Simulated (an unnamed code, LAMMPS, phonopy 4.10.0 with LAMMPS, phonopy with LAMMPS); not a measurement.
**AlH3 (Pm-3m): interatomic potentials against DFT phonons**

Aim: how well do published interatomic potentials give the phonons of AlH3 (Pm-3m)?

Main program and level: unnamed code; DFT LDA, scalar-relativistic, plane waves, PAW (first level).

Most raw output is cut from this account.

The structure was built from a prototype and need not be the compound's stable phase.

## 1. Starting point

It takes space group Pm-3m (No. 221, cubic). Conventional cell: a = 3.754 Å, b = 3.754 Å, c = 3.754 Å, α = 90.00°, β = 90.00°, γ = 90.00°. Nearest to Al lie 6 H at 1.88 Å. Nearest to H lie 2 Al at 1.88 Å. Farther neighbours are not listed.

## 2. A probe with smearing

A cheap run with smearing and empty bands tells whether the crystal has a gap, which sets the smearing width and the k meshes later on.

input.yaml

```yaml
crystal:
  lattice:
    - [3.7539, 0.0, 0.0]
    - [0.0, 3.7539, 0.0]
    - [0.0, 0.0, 3.7539]
  atoms:
    - { symbol: Al, position: [0.0, 0.0, 0.0] }
    - { symbol: H, position: [0.5, 0.0, 0.0] }
    - { symbol: H, position: [0.0, 0.5, 0.0] }
    - { symbol: H, position: [0.0, 0.0, 0.5] }
kpoints:
  mp_grid: { grid: [6, 6, 6] }
hamiltonian:
  xc: lda
scf:
  occupations: { method: gaussian, width: 0.1 }
output:
  forces: true
  stress: true
  eigenvalues: true
```

The run is started by

```console
> dft run input.yaml --threads 2 --pin off --max-ram 5120MiB --backend cpu --events-out ev --progress --plain --runs-dir out
```

Run time: 0.36 s. Hardware: 2 threads of Intel Xeon at 2.60GHz (Ice Lake), shared host; peak memory 0.31 GiB; 0.57 s of CPU time.

Numbers from this step:

- pressure: -11.03 GPa
- volume per atom: 13.22 Å³
- gap on the k-mesh: 0 eV

No gap opens on this mesh, so smearing is kept; the start stands at -11 GPa.

## 3. Rough relaxation

The start is far from rest, so a first relaxation with loose thresholds takes it most of the way.

input.yaml: that of step 2 with these lines changed.

```diff
@@ -20 +20,6 @@
   eigenvalues: true
+relax:
+  adjacent_minimum: "off"
+  f_tol: 0.05
+  max_steps: 80
+  cell: { stress_tol: 0.5 }
```

The job ended after 1.4 s (2 threads; peak memory 0.34 GiB).

Relaxation path:

```csv
step,energy less that of the first step (eV),largest force component (eV/Å),pressure (GPa),volume (Å³)
1,0.0000,0.0000,-11.03,52.90
2,-0.4367,0.0000,-7.21,45.53
3,-0.6084,0.0000,0.07,38.89
4*,-0.6035,0.0000,-0.05,38.89
```

Relaxation steps marked * repeat the geometry before them on a plane-wave basis chosen anew for their cell, so energy and pressure can jump there.

Forces are held to the 48 operations that the run works with; a distortion that breaks them can't arise in this run.

```
conventional cell, symmetrised  before  after   change
                         a (Å)   3.754  3.388   -9.8 %
                         b (Å)   3.754  3.388   -9.8 %
                         c (Å)   3.754  3.388   -9.8 %
              volume (Å³/atom)   13.22   9.72  -26.5 %
```

Numbers from this step:

- pressure: -0.05493 GPa
- volume per atom: 9.721 Å³
- gap on the k-mesh: 0.4171 eV

## 4. Relaxation

Harmonic phonons need atoms free of forces, and the cell at zero pressure is wanted, so the reference level first brings cell and atoms to rest.

input.yaml

```yaml
crystal:
  lattice:
    - [3.38789475, 0.0, 0.0]
    - [0.0, 3.38789475, 0.0]
    - [0.0, 0.0, 3.38789475]
  atoms:
    - { symbol: Al, position: [0.0, 0.0, 0.0] }
    - { symbol: H, position: [0.5, 0.0, 0.0] }
    - { symbol: H, position: [0.0, 0.5, 0.0] }
    - { symbol: H, position: [0.0, 0.0, 0.5] }
kpoints:
  mp_grid: { grid: [10, 10, 10] }
hamiltonian:
  xc: lda
scf:
  occupations: { method: gaussian, width: 0.02 }
output:
  forces: true
  stress: true
  eigenvalues: true
  write_density: true
  write_potential: true
  elf: true
  volumetric_format: npy
relax:
  adjacent_minimum: "off"
  f_tol: 0.005
  max_steps: 80
  cell: { stress_tol: 0.05 }
```

The job ended after 1.6 s (2 threads; peak memory 0.36 GiB).

Little changed from the start: no atom moved by 0.005 Å and no cell edge by 0.1 %.

Worked out from the results:

* pressure: -0.01694 GPa
* gap on the k-mesh: 0.4201 eV
* volume per atom: 9.716 Å³

## 5. Tight relaxation

Linear response wants forces and stress near zero, so the relaxation is tightened. Mesh or smearing change with it, which can move the cell a little.

input.yaml

```yaml
crystal:
  lattice:
    - [3.3872548932, 0.0, 0.0]
    - [0.0, 3.3872548932, 0.0]
    - [0.0, 0.0, 3.3872548932]
  atoms:
    - { symbol: Al, position: [0.0, 0.0, 0.0] }
    - { symbol: H, position: [0.5, 0.0, 0.0] }
    - { symbol: H, position: [0.0, 0.5, 0.0] }
    - { symbol: H, position: [0.0, 0.0, 0.5] }
kpoints:
  mp_grid: { grid: [12, 12, 12] }
hamiltonian:
  xc: lda
scf:
  occupations: { method: fixed }
output:
  forces: true
  stress: true
  eigenvalues: true
relax:
  adjacent_minimum: "off"
  f_tol: 0.001
  max_steps: 60
  cell: { stress_tol: 0.01 }
```

Elapsed: 1.9 s, on 2 threads; peak memory 0.37 GiB.

Little changed from the start: no atom moved by 0.005 Å and no cell edge by 0.1 %.

Numbers from this step:

```
pressure          : -0.005668 GPa
gap on the k-mesh : 0.4211 eV
volume per atom   : 9.714 Å³
```

The pressure is down to 0.006 GPa. A gap of 0.42 eV has opened in the relaxed cell.

## 6. Reference phonons by linear response

Linear response needs no supercell and no finite shift, so it serves as the reference. The response to a field is asked too, for the Born charges and infrared strengths. Its interpolated bands hold the LO-TO term, so only solved modes are compared with the displaced cells.

input.yaml

```yaml
crystal:
  lattice:
    - [3.3870441563, 0.0, 0.0]
    - [0.0, 3.3870441563, 0.0]
    - [0.0, 0.0, 3.3870441563]
  atoms:
    - { symbol: Al, position: [0.0, 0.0, 0.0] }
    - { symbol: H, position: [0.5, 0.0, 0.0] }
    - { symbol: H, position: [0.0, 0.5, 0.0] }
    - { symbol: H, position: [0.0, 0.0, 0.5] }
kpoints:
  mp_grid: { grid: [12, 12, 12] }
hamiltonian:
  xc: lda
scf:
  occupations: { method: fixed }
output:
  eigenvalues: true
phonons:
  method: dfpt
  qmesh: [2, 2, 2]
  temperatures: { t_max: 1000, t_step: 50 }
  qpath:
    path:
      - [[0.0, 0.0, 0.0], [0.0, 0.5, 0.0], [0.5, 0.5, 0.0], [0.0, 0.0, 0.0], [0.5, 0.5, 0.5], [0.0, 0.5, 0.0]]
      - [[0.5, 0.5, 0.5], [0.5, 0.5, 0.0]]
    npoints: 12
```

Run time: 36 s. Hardware: 2 threads; peak memory 0.61 GiB.

Worked out from the results:

```yaml
sum_rule_residual_before_enforcement: 7.92e-5 eV/Å²
miss_of_the_charge_sum_rule: 1.21e-6 e
lowest_frequency_on_the_path: -347.4 cm⁻¹
share_of_modes_beyond_3i_cm_minus1_on_the_dense_interpolated_mesh: 0.0377
highest_optical_zone_centre_mode_no_lo_to_term: 1906 cm⁻¹
lowest_optical_zone_centre_mode: 484.2 cm⁻¹
mean_high_frequency_dielectric_constant: 4.145
largest_born_charge_in_size_third_of_the_trace: 2.763 e
highest_mode_moved_by_the_lo_to_term: 2092 cm⁻¹
lowest_mode_on_the_q_mesh_acoustic_ones_at_the_zone_centre_apart: -347.4 cm⁻¹
```

Frequencies (cm⁻¹) at each irreducible wavevector; negative means imaginary. Frequencies by wavevector:

| q (fractions) | star | mode 1 | mode 2 | mode 3 | mode 4 | mode 10 | mode 11 | mode 12 |
| --- | --- | --- | --- | --- | --- | --- | --- | --- |
| 0 0 0 | 1 | 0 | 0 | 0 | 484.2 | 1906 | 1906 | 1906 |
| 0 0 -0.5 | 3 | 140.1 | 140.1 | 357.1 | 532.1 | 1914 | 1914 | 2071 |
| 0 -0.5 -0.5 | 3 | -345.6 | 180.2 | 382 | 382 | 1564 | 1922 | 2134 |
| -0.5 -0.5 -0.5 | 1 | -347.4 | -347.4 | -347.4 | 435.4 | 1638 | 1638 | 2185 |

No LO-TO term; unit eigenvectors of the mass-weighted matrix. Modes at Γ, with each element's share of the kinetic energy:

```
mode  frequency (cm⁻¹)  symmetry  Al %  H %
   1               0.0       T1u    90   10
   2               0.0       T1u    90   10
   3               0.0       T1u    90   10
   4             484.2       T1u     8   92
   5             484.2       T1u     8   92
   6             484.2       T1u     8   92
   7             565.7       T2u     0  100
   8             565.7       T2u     0  100
   9             565.7       T2u     0  100
  10            1906.2       T1u     2   98
  11            1906.2       T1u     2   98
  12            1906.2       T1u     2   98
```

Displacements in mode 5 (484.2 cm⁻¹), the largest set to 1:
```
Al1  0.00 -0.08  0.04
H2   0.00  1.00 -0.45
H3   0.00  0.18 -0.45
H4   0.00  1.00 -0.08
```

Displacements in mode 9 (565.7 cm⁻¹), the largest set to 1:
```
Al1  0.00  0.00  0.00
H2   0.00  0.26 -1.00
H3  -0.44  0.00  1.00
H4   0.44 -0.26  0.00
```

Transverse modes. Infrared lines, with heights relative to the strongest:

| position (cm⁻¹) | label | IR intensity ((D/Å)²/amu), degenerate modes summed, relative |
| --- | --- | --- |
| 484 | T1u | 58 |
| 566 | T2u | 0.0 |
| 1906 | T1u | 100 |

The lowest mode on the 2×2×2 mesh, acoustic ones at Γ apart, is imaginary, 347i cm⁻¹.

## 7. The level's own cell, LAMMPS EAM (Angelo, NiAlH)

A level has its own equilibrium cell, which is sought here. A fitted potential has no electrons, so forces cost next to nothing and the supercell can be larger; its curvature is only as good as its fit.

This step: EAM (Angelo, NiAlH) interatomic potential (LAMMPS 22 Jul 2025).

relax.py

```python
import os
import numpy as np
from ase.io import read, write
from ase.calculators.lammpslib import LAMMPSlib
from ase.constraints import FixSymmetry
from ase.optimize import BFGS
from ase.filters import FrechetCellFilter

def calculator(label):
    return LAMMPSlib(lmpcmds=['pair_style eam/alloy', 'pair_coeff * * NiAlH_jea.eam.alloy Al H'],
                     atom_types={'Al': 1, 'H': 2}, lammps_header=['units metal', 'atom_style atomic', 'atom_modify map array sort 0 0'], log_file=label + '.lammps', keep_alive=True)

atoms = read('POSCAR')
atoms.set_constraint(FixSymmetry(atoms, symprec=1e-3))
atoms.calc = calculator('relax')
opt = BFGS(FrechetCellFilter(atoms), trajectory='relax.traj')
if not opt.run(fmax=0.002, steps=80):
    raise RuntimeError('relaxation not converged')
print('cell', atoms.cell.cellpar().round(4), 'volume per atom', round(atoms.get_volume() / len(atoms), 4))
```

POSCAR

```
Al H 
 1.0000000000000000
     3.3870441562904023    0.0000000000000000    0.0000000000000000
     0.0000000000000000    3.3870441562904023    0.0000000000000000
     0.0000000000000000    0.0000000000000000    3.3870441562904023
 Al  H  
   1   3
Direct
 -0.0000000000000000 -0.0000000000000000  0.0000000000000000
  0.5000000000000000 -0.0000000000000000 -0.0000000000000000
  0.0000000000000000  0.5000000000000000  0.0000000000000000
  0.0000000000000000  0.0000000000000000  0.5000000000000000
```

The run is started by

```console
> python relax.py
```

The steps of the relaxation:

```csv
step,energy less that of the first step (eV),volume (Å³)
1,0.0000,38.86
2,-0.0151,39.11
3,-0.2921,45.43
4,-0.3973,52.79
5,-0.3990,53.79
6,-0.3992,54.14
```

```
conventional cell, symmetrised  before  after   change
                         a (Å)   3.387  3.783  +11.7 %
                         b (Å)   3.387  3.783  +11.7 %
                         c (Å)   3.387  3.783  +11.7 %
              volume (Å³/atom)    9.71  13.54  +39.3 %
```

The relaxed structure:

```xyz
4
Lattice="3.7831 0.0000 0.0000 0.0000 3.7831 0.0000 0.0000 0.0000 3.7831" Properties=species:S:1:pos:R:3 pbc="T T T"
Al    0.0000    0.0000    0.0000
H     1.8915    0.0000    0.0000
H     0.0000    1.8915    0.0000
H     0.0000    0.0000    1.8915
```

Worked out from the results:

```yaml
volume_per_atom: 13.54 Å³
```

Its volume is 39.3 % above that of the first level.

## 8. Displaced cells, LAMMPS EAM (Angelo, NiAlH) (own cell)

Moving one atom of a 3×3×3 supercell by 0.01 Å and reading all forces gives a row of force constants; symmetry keeps the number of cells small.

forces.py

```python
import os
import numpy as np
from ase.io import read, write
from ase.calculators.lammpslib import LAMMPSlib
from glob import glob

def calculator(label):
    return LAMMPSlib(lmpcmds=['pair_style eam/alloy', 'pair_coeff * * NiAlH_jea.eam.alloy Al H'],
                     atom_types={'Al': 1, 'H': 2}, lammps_header=['units metal', 'atom_style atomic', 'atom_modify map array sort 0 0'], log_file=label + '.lammps', keep_alive=True)

forces = []
for name in sorted(glob('POSCAR-*')):
    atoms = read(name, format='vasp')
    atoms.calc = calculator(name.replace('POSCAR', 'disp'))
    forces.append(atoms.get_forces())
    print(name, 'energy', round(atoms.get_potential_energy(), 6), 'eV  largest force', round(float(abs(forces[-1]).max()), 5), 'eV/A', flush=True)
np.save('forces.npy', np.array(forces))
```

POSCAR

```
Al H 
 1.0000000000000000
     3.7830534000000009    0.0000000000000000    0.0000000000000000
     0.0000000000000000    3.7830534000000009    0.0000000000000000
     0.0000000000000000    0.0000000000000000    3.7830534000000009
 Al  H  
   1   3
Direct
  0.0000000000000000  0.0000000000000000  0.0000000000000000
  0.5000000000000000  0.0000000000000000  0.0000000000000000
  0.0000000000000000  0.5000000000000000  0.0000000000000000
  0.0000000000000000  0.0000000000000000  0.5000000000000000
```

displace.py

```python
import phonopy
from phonopy.interface.calculator import read_crystal_structure, write_supercells_with_displacements

cell, info = read_crystal_structure('POSCAR', interface_mode='vasp')
ph = phonopy.Phonopy(cell, supercell_matrix=[3, 3, 3], primitive_matrix='P')
ph.generate_displacements(distance=0.01)
write_supercells_with_displacements('vasp', ph.supercell, ph.supercells_with_displacements)
ph.save('phonopy_disp.yaml')
print(len(ph.supercells_with_displacements), 'displaced supercells of', len(ph.supercell), 'atoms')
```

The run is started by

```console
> python displace.py
> python forces.py
```

The largest force components lie between 0.012 and 0.018 eV/Å.

## 9. Force constants by phonopy, LAMMPS EAM (Angelo, NiAlH) (own cell)

Forces over shifts give the constants, symmetry fills in the rest, and the drift of the forces is removed so that the acoustic modes vanish at Γ. Only wavevectors that fit the supercell are exact.

phonons.py

```python
import numpy as np
import phonopy

ph = phonopy.load('phonopy_disp.yaml', produce_fc=False, is_nac=False)
f = np.load('forces.npy')
ph.forces = f - f.mean(axis=1, keepdims=True)
ph.produce_force_constants()
ph.symmetrize_force_constants()
ph.run_mesh([3, 3, 3], is_gamma_center=True)
for q, w, x in zip(ph.mesh.qpoints, ph.mesh.weights, ph.mesh.frequencies):
    print('q', np.round(q, 4), 'weight', w, 'THz', np.round(x, 3))
ph.run_mesh([15, 15, 15], is_gamma_center=True)
ph.run_thermal_properties(temperatures=[100, 300], cutoff_frequency=0.05)
for t, F, S, C in zip(*ph.thermal_properties.thermal_properties):
    print(f'T {t:.0f} K  F {F:.3f} kJ/mol  S {S:.3f} J/K/mol  Cv {C:.3f} J/K/mol')
```

The run is started by

```console
> python phonons.py
```

Numbers from this step:

| Property | Result |
| --- | --- |
| share of modes beyond 3i cm⁻¹ on the dense interpolated mesh | 0.483 |
| lowest frequency on the path | -311.7 cm⁻¹ |
| highest optical zone-centre mode (no LO-TO term) | 817.9 cm⁻¹ |
| lowest optical zone-centre mode | -207.8 cm⁻¹ |
| lowest mode on the q mesh (acoustic ones at the zone centre apart) | -284.7 cm⁻¹ |

No LO-TO term; unit eigenvectors of the mass-weighted matrix. Modes at Γ, with each element's share of the kinetic energy (negative means imaginary):

| mode | frequency (cm⁻¹) | symmetry | Al % | H % |
| --- | --- | --- | --- | --- |
| 1 | -207.7 | T1u | 8 | 92 |
| 2 | -207.7 | T1u | 8 | 92 |
| 3 | -207.7 | T1u | 8 | 92 |
| 4 | -166.4 | T2u | 0 | 100 |
| 5 | -166.4 | T2u | 0 | 100 |
| 6 | -166.4 | T2u | 0 | 100 |
| 7 | 0.0 | T1u | 90 | 10 |
| 8 | 0.0 | T1u | 90 | 10 |
| 9 | 0.0 | T1u | 90 | 10 |
| 10 | 817.9 | T1u | 2 | 98 |
| 11 | 817.9 | T1u | 2 | 98 |
| 12 | 817.9 | T1u | 2 | 98 |

Displacements in mode 1 (-207.7 cm⁻¹), the largest set to 1:
```
Al1  0.00  0.00 -0.08
H2   0.00  0.05  1.00
H3  -0.01  0.01  1.00
H4  -0.01  0.05  0.14
```

Displacements in mode 4 (-166.4 cm⁻¹), the largest set to 1:
```
Al1  0.00  0.00  0.00
H2   0.00  0.01  1.00
H3   0.00  0.00 -1.00
H4   0.00 -0.01  0.00
```

Frequencies (cm⁻¹) at each irreducible wavevector; negative means imaginary. Frequencies by wavevector:

```
       q (fractions)  star  mode 1  mode 2  mode 3  mode 4  mode 10  mode 11  mode 12
               0 0 0     1  -207.8  -207.8  -207.8  -166.4    817.9    817.9    817.9
          0.3333 0 0     6  -208.1  -194.5  -194.5  -166.4    814.4    814.4    833.7
     0.3333 0.3333 0    12  -284.2  -190.4  -186.4  -178.5    770.5    810.9    891.4
0.3333 0.3333 0.3333     8  -284.7  -284.7  -282.5   43.77    769.4    769.4    945.8
```

Phonopy, no LO-TO term. The phonon branches at the labelled points (cm⁻¹):

```
    point  branch 1  branch 2  branch 3  branch 4  branch 9  branch 10  branch 11  branch 12
        Γ      -208      -208      -208      -166         0        818        818        818
  halfway      -207      -199      -199      -166       116        816        816        828
        X      -210      -190      -190      -166       162        813        813        840
  halfway      -279      -189      -188      -179       187        774        811        888
        M      -312      -186      -186      -163       210        754        808        917
  halfway      -256      -193      -189      -186       135        786        813        866
        Γ      -208      -208      -208      -166         0        818        818        818
  halfway      -257      -257      -250      -125       142        785        785        903
        R      -312      -312      -312       180       210        754        754        988
  halfway      -280      -277      -255       -85       198        768        784        929
        X      -210      -190      -190      -166       162        813        813        840
jump to R      -312      -312      -312       180       210        754        754        988
  halfway      -312      -278      -278        78       210        754        776        958
        M      -312      -186      -186      -163       210        754        808        917
```

Phonopy on the run's constants, 15x15x15 mesh, Gaussian sigma 9.6 cm-1. The phonon density of states by wavenumber; read off at these points; values in 1/cm⁻¹/cell:

```
wavenumber (cm⁻¹)       Al        H
           -300.0   6.7e-5   0.0159
           -275.0   2.6e-4   0.0194
           -250.0   6.2e-4   0.0210
           -225.0  0.00135   0.0240
           -210.4  0.00215   0.0301
           -200.0  0.00254   0.0289
           -175.0  0.00261   0.0210
           -150.0  0.00399   0.0167
           -125.0  0.00662   0.0116
           -100.0  0.00952  0.00715
            -91.9   0.0101  0.00713
            -75.0  0.00984  0.00750
            -50.0  0.00805  0.00354
            -25.0  0.00321  0.00163
              0.0   5.4e-4   2.2e-4
             25.0  0.00275  0.00167
             50.0  0.00563  0.00344
             75.0  0.00781  0.00505
            100.0  0.00967  0.00628
            125.0   0.0120  0.00728
            150.0   0.0141  0.00894
            162.2   0.0152   0.0101
            175.0   0.0124   0.0114
            200.0  0.00485   0.0131
            225.0   3.1e-4  0.00167
            250.0        0        0
            275.0        0        0
            300.0        0        0
            325.0        0        0
            350.0        0        0
            375.0        0        0
            400.0        0        0
            425.0        0        0
            450.0        0        0
            475.0        0        0
            500.0        0        0
            525.0        0        0
            550.0        0        0
            575.0        0        0
            600.0        0        0
            625.0        0        0
            650.0        0        0
            675.0        0        0
            700.0        0        0
            725.0        0   6.8e-5
            750.0   3.2e-5  0.00935
            775.0   2.4e-4   0.0259
            800.0   6.0e-4   0.0332
            805.9   6.7e-4   0.0345
            825.0   2.4e-4   0.0118
            850.0   6.0e-5  0.00662
            875.0   4.8e-5  0.00843
            900.0   2.9e-5  0.00928
            925.0   1.0e-5  0.00716
            950.0        0  0.00399
            975.0        0  0.00183
           1000.0        0   1.2e-4
           1025.0        0        0
```

The thermal lines of the log leave the imaginary modes out and are not taken as results.

The highest optical mode at Γ goes from 1906 cm⁻¹ in the first level to 818 cm⁻¹, in a cell 39.3 % larger, which alone would push it that way. The lowest mode on the 3×3×3 mesh, acoustic ones at Γ apart, is imaginary, 285i cm⁻¹.

(Continued in part 2 of 2.)

[Host names and launcher messages were left out of these logs when they were recorded.]

[Logs are printed without paths, hosts, clocks, repeated set-up lines and the standing remarks that a program may print on its own settings, such as how far it seeks lower states.]

[Hosts, paths, dates, database ids (printed as entryN), source tags and the programs' standing remarks are cut or masked in the printed files.]
